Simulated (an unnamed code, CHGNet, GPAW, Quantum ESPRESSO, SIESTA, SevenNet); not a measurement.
# V/W superlattice along [001] (64 atoms): other programs against plane waves

Aim: forces, pressure of V/W superlattice along [001] (64 atoms) at one geometry, from other programs and methods, against plane-wave PBE.

Results are calculated, not measured.

## 1. The cell

The cell holds 64 atoms (32 V and 32 W), with edges of 6.20, 6.20 and 24.79 Å. Recipe: bcc lattice with in-plane constant 3.0975 Å; 4 periods of V and 4 of W along [001], 2 x 2 in-plane cells; the two parts stretched along z by 0.9633 and 1.0374; not relaxed, displaced by a Gaussian of 0.02 Å. Then every atom was moved at random, 0.03 Å r.m.s. a Cartesian component. The density is 13.1 g/cm³.

## 2. The reference input

Quantum ESPRESSO 7.5: Kohn-Sham DFT, PBE, SSSP efficiency 1.3.0 pseudopotentials, plane waves. Its input, pw.in:

```
&control
  calculation = 'scf'
  pseudo_dir = './pseudo'
  outdir = './tmp'
  disk_io = 'none'
  tprnfor = .true.
  tstress = .true.
/
&system
  ibrav = 0
  nat = 64
  ntyp = 2
  ecutwfc = 45
  ecutrho = 360
  nosym = .true.
  occupations = 'smearing'
  smearing = 'fd'
  degauss = 0.003675
  nspin = 2
  starting_magnetization(1) = 0.5
/
&electrons
  conv_thr = 3.2e-07
  electron_maxstep = 100
  mixing_beta = 0.2
  mixing_mode = 'local-TF'
  diagonalization = 'david'
/
ATOMIC_SPECIES
V1 50.941 V.upf
W 183.840 W.upf
CELL_PARAMETERS angstrom
6.19500 0.00000 0.00000
0.00000 6.19500 0.00000
0.00000 0.00000 24.78867
ATOMIC_POSITIONS crystal
V1 0.00250 0.00087 0.00156
V1 0.50204 0.00047 0.99772
V1 0.99678 0.50117 0.00023
V1 0.99310 0.99244 0.12154
[... 58 atom lines left out ...]
W 0.23622 0.74839 0.93499
W 0.75795 0.74683 0.93534
K_POINTS gamma
```

```console
$ OMP_NUM_THREADS=1 mpirun -np 4 pw.x -in pw.in > output.txt
```

Wall time 17 min (4 MPI ranks of Arm Neoverse V2, shared host); peak memory 4 GiB; 70 min of CPU time.

It converged with an r.m.s. force component of 0.42 eV/Å and a pressure of 2.5 GPa.

## 3. What was run beside it

- CHGNet: machine-learned potential, published weights.
- SIESTA 5.4.2: numerical atomic orbitals, whose automatically made sets are far from complete, with PseudoDojo norm-conserving potentials that we converted to its format (checked against plane waves on the same files for H, C, O, Si, Ge and Ca alone); labels give functional, basis size, energy shift and mesh cutoff.
- SevenNet: machine-learned potential, published weights.

All use the same cell and atoms, and the electronic-structure runs the same k-mesh.

## 4. Side by side

Differences are against the reference: forces as r.m.s. over components, share as that over the reference's r.m.s. force, slope as the fitted ratio of a run's forces to the reference's.

| run | Δ force, r.m.s. (meV/Å) | share (%) | slope | Δ pressure (GPa) | cores | CPU time | memory (GiB) |
| --- | --- | --- | --- | --- | --- | --- | --- |
| reference | - | - | - | - | 4 | 70 min | 4.0 |
| CHGNet 0.3.0 potential | 214 | 50.7 | 0.702 | 1.15 | - | - | - |
| CHGNet r2SCAN potential | 245 | 58.0 | 0.487 | -2.10 | - | - | - |
| SIESTA PBE, DZP, shift 0.01 Ry, mesh 500 Ry | 80.4 | 19.0 | 1.141 | 0.0946 | - | - | - |
| SevenNet 0 potential | 200 | 47.2 | 0.821 | 1.55 | - | - | - |

Runs without a result: GPAW PBE, LCAO dzp, h 0.2 Å (cut off at its time limit); SIESTA PBE, SZ, shift 0.01 Ry, mesh 500 Ry (cut off at its time limit); GPAW RPBE, LCAO dzp, h 0.2 Å (cut off at its time limit); GPAW PBE, LCAO szp(dzp), h 0.2 Å (cut off at its time limit); GPAW PBE, LCAO dzp, h 0.22 Å (cut off at its time limit); GPAW PBE, LCAO sz(dzp), h 0.2 Å (cut off at its time limit).

CPU time is summed over cores on shared hosts, so it is rough.

## 5. Findings

Forces lie from 19 % (SIESTA PBE, DZP, shift 0.01 Ry, mesh 500 Ry) to 58 % (CHGNet r2SCAN potential) of the reference's r.m.s. force of 0.42 eV/Å away from it. The PBE run in local orbitals differs by 19 % (SIESTA PBE, DZP, shift 0.01 Ry, mesh 500 Ry); basis, grid and potentials can all enter. Machine-learned potentials differ by 47 % (SevenNet 0 potential) to 58 % (CHGNet r2SCAN potential); they were trained on other programs' data, some at another functional. Among those trained on PBE data the slope goes as low as 0.70, with a correlation of 0.86, so directions differ as well as sizes. SIESTA PBE, DZP, shift 0.01 Ry, mesh 500 Ry stiffens the forces by a factor of 1.14 while following their directions (correlation 0.994); the difference isn't even, but is largest on one element.

Pressures at PBE, coarse settings apart, lie +0.09 GPa from the reference's.

Caveats: The reference's pressure holds the uncorrected Pulay stress of its 45 Ry basis, so small pressure differences may be the reference's own error. Machine-learned potentials mimic data converged in k, so the reference's own k-point error enters their differences. The host structure and its lattice constant were typed by rule, without a check against the phase diagram. The electronic-structure runs sample only Γ, in a cell whose shortest periodic width is 6 Å, which is coarse for a cell with partly filled levels. Spin–orbit coupling is left out, which matters for the levels of the heavy elements. The reference's pressure of 2.5 GPa reflects the volume that the recipe set, positions that aren't this level's minimum and the coarse k-sampling. Where levels are smeared, the DFT runs use Fermi–Dirac occupations at 580 K (0.05 eV), and energies are free energies. The atoms were displaced at random, and shares hang on the size of the forces that this gives. The reference's cutoffs and mesh weren't converged further here.

[Logs are printed without paths, hosts, clocks, repeated set-up lines and the standing remarks that a program may print on its own settings, such as how far it seeks lower states.]

[Hosts, paths, dates, database ids (printed as entryN), source tags and the programs' standing remarks are cut or masked in the printed files.]

[Cells were taken only where this reference lay near another plane-wave run.]
